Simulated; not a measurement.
**ZrSeS monolayer, Janus: phonon inputs changed**

Which inputs matter for the phonons of ZrSeS monolayer, Janus, and which break the run?

Main program and level: unnamed code; DFT PBEsol, scalar-relativistic, plane waves, PAW.

This is a report of a sequence of runs, with most program output left out.

### 1. The structure

The cell holds 3 atoms: 1 Zr, 1 S and 1 Se. Its edges and angles: a = 3.685 Å, b = 3.685 Å, c = 30.000 Å, α = 90.0°, β = 90.0°, γ = 120.0°. Vacuum lies along c.

Coordinates:

```cif
data_structure
_symmetry_space_group_name_H-M 'P 1'
_symmetry_Int_Tables_number 1
_cell_length_a 3.6851
_cell_length_b 3.6851
_cell_length_c 30.0000
_cell_angle_alpha 90.000
_cell_angle_beta 90.000
_cell_angle_gamma 120.000
_cell_volume 352.81
loop_
_atom_site_label
_atom_site_type_symbol
_atom_site_fract_x
_atom_site_fract_y
_atom_site_fract_z
_atom_site_occupancy
Zr1 Zr 0.00000 0.00000 0.33493 1
S2 S 0.33333 0.66667 0.38126 1
Se3 Se 0.66667 0.33333 0.28048 1
```

### 2. Zone-centre response

The cell comes from relaxations at this level that are not shown. The zone centre comes first: it holds the modes that light can see, as far as symmetry allows. The response to a homogeneous field gives the Born charges and the dielectric tensor, and its change with displacement the Raman tensors.

File input.yaml:

```yaml
crystal:
  lattice:
    - [3.6850719989, 0.0, 0.0]
    - [-1.8425359995, 3.1913659658, 0.0]
    - [0.0, 0.0, 30.0]
  atoms:
    - { symbol: Zr, position: [0.0, 0.0, 0.3349301744] }
    - { symbol: S, position: [0.3333333333, 0.6666666667, 0.3812552825] }
    - { symbol: Se, position: [0.6666666667, 0.3333333333, 0.2804812097] }
  periodic: [true, true, false]
kpoints:
  mp_grid: { grid: [12, 12, 1] }
hamiltonian:
  xc: pbesol
scf:
  occupations: { method: fixed }
output:
  eigenvalues: true
phonons:
  method: dfpt
  dielectric: true
  raman: true
```

On the command line:

```console
$ dft run input.yaml --threads 8 --pin off --max-ram 14336MiB --backend cpu --events-out ev --progress --plain --runs-dir out
```

The job ended after 5.6 min (8 threads of Arm Neoverse V2, shared host; peak memory 3.4 GiB; 41 min of CPU time).

Numbers from this step:

* gap on the k-mesh: 0.5727 eV
* sum-rule residual before enforcement: 1.64e-4 eV/Å²
* miss of the charge sum rule: 7.20e-4 e
* estimated error of the dielectric tensor: 0.01337
* estimated error of the Born charges: 0.04844 e
* point group: 3m
* area per atom: 3.92 Å²
* highest optical mode at the zone centre (no LO-TO term): 319.5 cm⁻¹
* lowest optical zone-centre mode: 116.6 cm⁻¹
* largest Born charge (third of the trace): 5.006 e

Without the LO-TO term. Patterns of degenerate modes are one choice out of their space. The modes at Γ (shares of kinetic energy by element, %):

| mode | frequency (cm⁻¹) | symmetry | Zr % | S % | Se % |
| --- | --- | --- | --- | --- | --- |
| 1 | 0.0 | acoustic | 45 | 16 | 39 |
| 2 | 0.0 | acoustic | 45 | 16 | 39 |
| 3 | 0.0 | acoustic | 45 | 16 | 39 |
| 4 | 116.6 | E | 48 | 0 | 52 |
| 5 | 116.6 | E | 48 | 0 | 52 |
| 6 | 223.1 | E | 7 | 84 | 9 |
| 7 | 223.1 | E | 7 | 84 | 9 |
| 8 | 227.6 | A1 | 22 | 18 | 60 |
| 9 | 319.5 | A1 | 33 | 66 | 1 |

Displacements in mode 4 (116.6 cm⁻¹), the largest set to 1:
```
Zr1  0.00 -0.90  0.00
S2   0.00  0.10  0.00
Se3  0.00  1.00  0.00
```

Displacements in mode 6 (223.1 cm⁻¹), the largest set to 1:
```
Zr1  0.00 -0.17  0.00
S2   0.00  1.00  0.00
Se3  0.00 -0.21  0.00
```

Before it was imposed, the acoustic sum rule was missed by 1.6e-4 eV/Å² and the charge sum rule by 7.2e-4 e. Small misses are needed for a sound result but don't prove that mesh and cutoff are converged. The lowest optical mode is real, 117 cm⁻¹.

### 3. The dispersion

Stability and thermal properties need the whole zone. Linear response on a 6×6×1 q mesh gives force constants as far as a supercell of that size would, and the tensors from the zone-centre run are typed in so that the long-range dipole term is interpolated apart.

input.yaml, the sections that differ from step 2:

```yaml
phonons:
  method: dfpt
  qmesh: [6, 6, 1]
  temperatures: { t_max: 1000, t_step: 50 }
  qpath:
    path:
      - [0.0, 0.0, 0.0]
      - [0.5, 0.0, 0.0]
      - [0.33333333, 0.33333333, 0.0]
      - [0.0, 0.0, 0.0]
    npoints: 10
  isolated: true
  non_analytic_term:
    high_frequency_dielectric_tensor: [[3.7991, 0.0, 0.0], [0.0, 3.7991, 0.0], [0.0, 0.0, 1.1658]]
    born_effective_charges:
      - { species: Zr, tensor: [[7.3392, 0.0, 0.0], [0.0, 7.3392, 0.0], [0.0, 0.0, 0.3388]] }
      - { species: S, tensor: [[-3.7802, 0.0, 0.0], [0.0, -3.7802, 0.0], [0.0, 0.0, -0.2002]] }
      - { species: Se, tensor: [[-3.5589, 0.0, 0.0], [0.0, -3.5589, 0.0], [0.0, 0.0, -0.1387]] }
    source: "zone-centre run at this cell"
# crystal, kpoints, hamiltonian, scf, output: as in step 2
```

It took 8.5 min on 8 threads; peak memory 2.9 GiB; 66 min of CPU time.

This step gave:

```
sum-rule residual before enforcement                    : 1.32e-4 eV/Å²
lowest frequency on the path                            : 0 cm⁻¹
highest frequency on the path or at a solved wavevector : 319.5 cm⁻¹
mean frequency                                          : 179.7 cm⁻¹
lowest mode on the q mesh (acoustic modes at Γ apart)   : 17.84 cm⁻¹
zero-point energy per atom                              : 33.38 meV
heat capacity at 300 K                                  : 23.18 J/(mol atoms K)
vibrational entropy at 300 K                            : 33.56 J/(mol atoms K)
```

Frequencies (cm⁻¹) solved at each irreducible wavevector; negative means imaginary. Frequencies by wavevector, by row:

| q in reciprocal lattice units | star | mode 1 | mode 2 | mode 3 | mode 4 | mode 5 | mode 6 | mode 7 | mode 8 | mode 9 |
| --- | --- | --- | --- | --- | --- | --- | --- | --- | --- | --- |
| 0 0 0 | 1 | 0 | 0 | 0 | 116.6 | 116.6 | 223.1 | 223.1 | 227.6 | 319.5 |
| 0 0.1667 0 | 6 | 17.8 | 50.7 | 82.5 | 123.7 | 179.6 | 220.6 | 223.1 | 294 | 309.6 |
| 0 0.3333 0 | 6 | 51 | 86.6 | 121.4 | 135.3 | 185.6 | 212.7 | 223.2 | 278.8 | 307.9 |
| 0 -0.5 0 | 3 | 60.9 | 97.8 | 117.7 | 147.2 | 176.7 | 217.1 | 223 | 284.9 | 300.1 |
| 0.1667 0.1667 0 | 6 | 41.8 | 83.5 | 124.1 | 142.4 | 189.3 | 206.8 | 235.4 | 284.2 | 304.9 |
| 0.1667 0.3333 0 | 12 | 57.4 | 116.5 | 143.3 | 154 | 180.2 | 208.1 | 243.6 | 280.6 | 297.6 |
| 0.3333 0.3333 0 | 2 | 57.5 | 141.5 | 142.8 | 172.3 | 177 | 201.4 | 255 | 281.8 | 288 |

Symmetry leaves 7 wavevectors to solve. The lowest mode among them, the acoustic zeros apart, lies at q = (0, 0.167, 0) and is real, 17.8 cm⁻¹.

### 4. Test: a smaller cell

The change under test: a smaller cell. A smaller cell should stiffen most modes. Against the base run the input also has a 2×2×1 q mesh, its own field response in place of the typed tensors and a cap on SCF iterations.

The program solves this slab on a cell height of its own, 29.5 Å, in place of the one typed.

File input.yaml:

```yaml
crystal:
  lattice:
    - [3.500818399, 0.0, 0.0]
    - [-1.7504091995, 3.0317976675, 0.0]
    - [0.0, 0.0, 28.5]
  atoms:
    - { symbol: Zr, position: [0.0, 0.0, 0.3349301744] }
    - { symbol: S, position: [0.3333333333, 0.6666666667, 0.3812552825] }
    - { symbol: Se, position: [0.6666666667, 0.3333333333, 0.2804812097] }
  periodic: [true, true, false]
kpoints:
  mp_grid: { grid: [12, 12, 1] }
hamiltonian:
  xc: pbesol
scf:
  occupations: { method: fixed }
  max_iter: 50
output:
  eigenvalues: true
phonons:
  method: dfpt
  dielectric: true
  qmesh: [2, 2, 1]
  temperatures: { t_max: 1000, t_step: 50 }
  qpath:
    path:
      - [0.0, 0.0, 0.0]
      - [0.5, 0.0, 0.0]
      - [0.33333333, 0.33333333, 0.0]
      - [0.0, 0.0, 0.0]
    npoints: 10
  isolated: true
```

Wall time 88 s (8 threads); peak memory 1.8 GiB; 11 min of CPU time.

The run finished. A setting was moved off its sound value on purpose, so it serves as a test and not as the result.

The fault put into the input: a cell 5 % too short on each side.

### 5. Test: a typed displacement of 0.01 Å

The change under test: a typed displacement of 0.01 Å. A short step drowns in force noise and a long one picks up anharmonic terms. Against the base run the input also has finite displacements, to which this key belongs, in place of linear response, in a 2×2×1 supercell and no typed dielectric and Born tensors.

Edit input.yaml of step 4 so:

```diff
@@ -2,5 +2,5 @@
   lattice:
-    - [3.500818399, 0.0, 0.0]
-    - [-1.7504091995, 3.0317976675, 0.0]
-    - [0.0, 0.0, 28.5]
+    - [3.6850719989, 0.0, 0.0]
+    - [-1.8425359995, 3.1913659658, 0.0]
+    - [0.0, 0.0, 30.0]
   atoms:
@@ -16,3 +16,2 @@
   occupations: { method: fixed }
-  max_iter: 50
 output:
@@ -20,5 +19,4 @@
 phonons:
-  method: dfpt
-  dielectric: true
-  qmesh: [2, 2, 1]
+  method: fd
+  supercell: [2, 2, 1]
   temperatures: { t_max: 1000, t_step: 50 }
@@ -31,2 +29,2 @@
     npoints: 10
-  isolated: true
+  amplitude: 0.01
```

The job ended after 86 s (8 threads; peak memory 4.6 GiB).

This step gave:

- atoms in the supercell: 12
- sum-rule residual before enforcement: 0.001022 eV/Å²
- mean frequency: 175.5 cm⁻¹
- lowest optical zone-centre mode: 116.7 cm⁻¹
- zero-point energy per atom: 32.63 meV
- heat capacity at 300 K: 23.27 J/(mol atoms K)
- vibrational entropy at 300 K: 33.27 J/(mol atoms K)

Without the LO-TO term. Patterns of degenerate modes are one choice out of their space. Modes at Γ, with each element's share of the kinetic energy:

| mode | frequency (cm⁻¹) | symmetry | Zr % | S % | Se % |
| --- | --- | --- | --- | --- | --- |
| 1 | 0.0 | acoustic | 45 | 16 | 39 |
| 2 | 0.0 | acoustic | 45 | 16 | 39 |
| 3 | 0.0 | acoustic | 45 | 16 | 39 |
| 4 | 116.7 | E | 48 | 0 | 52 |
| 5 | 116.7 | E | 48 | 0 | 52 |
| 6 | 223.1 | E | 7 | 84 | 9 |
| 7 | 223.1 | E | 7 | 84 | 9 |
| 8 | 227.7 | A1 | 22 | 18 | 60 |
| 9 | 319.5 | A1 | 33 | 66 | 1 |

With finite displacements and a typed displacement of 0.01 Å in place of linear response, the modes at Γ move by up to 0.1 cm⁻¹.

### 6. Summary of results

```yaml
highest_optical_mode_at_the_zone_centre_no_lo_to_term_base: 319 cm⁻¹
lowest_optical_zone_centre_mode_base: 117 cm⁻¹
highest_optical_mode_at_the_zone_centre_no_lo_to_term_a_typed_displacement_of_0p01_a: 320 cm⁻¹
lowest_optical_zone_centre_mode_a_typed_displacement_of_0p01_a: 117 cm⁻¹
```

What this shows: Of the tests that ran, the largest move (78.4 cm⁻¹) comes with a smaller cell. With a smaller cell the modes at Γ move by up to 78.4 cm⁻¹, and the result is not to be trusted. With finite displacements and a typed displacement of 0.01 Å in place of linear response, the modes at Γ move by up to 0.1 cm⁻¹. In a sheet or slab the interpolated bending branch near Γ is rough, since the rotational sum rule isn't imposed. Dielectric tensors refer to the cell with its vacuum. The program warns that the interpolation holds no quadrupole term, so branches close to Γ can be off in this crystal. The starting cell was built on a prototype and not taken from a measurement. These are harmonic frequencies at zero temperature: anharmonic shifts, linewidths and thermal expansion are left out.

[Logs are printed without paths, hosts, clocks, repeated set-up lines and the standing remarks that a program may print on its own settings, such as how far it seeks lower states.]

[Hosts, paths, dates, database ids (printed as entryN), source tags and the programs' standing remarks are cut or masked in the printed files.]
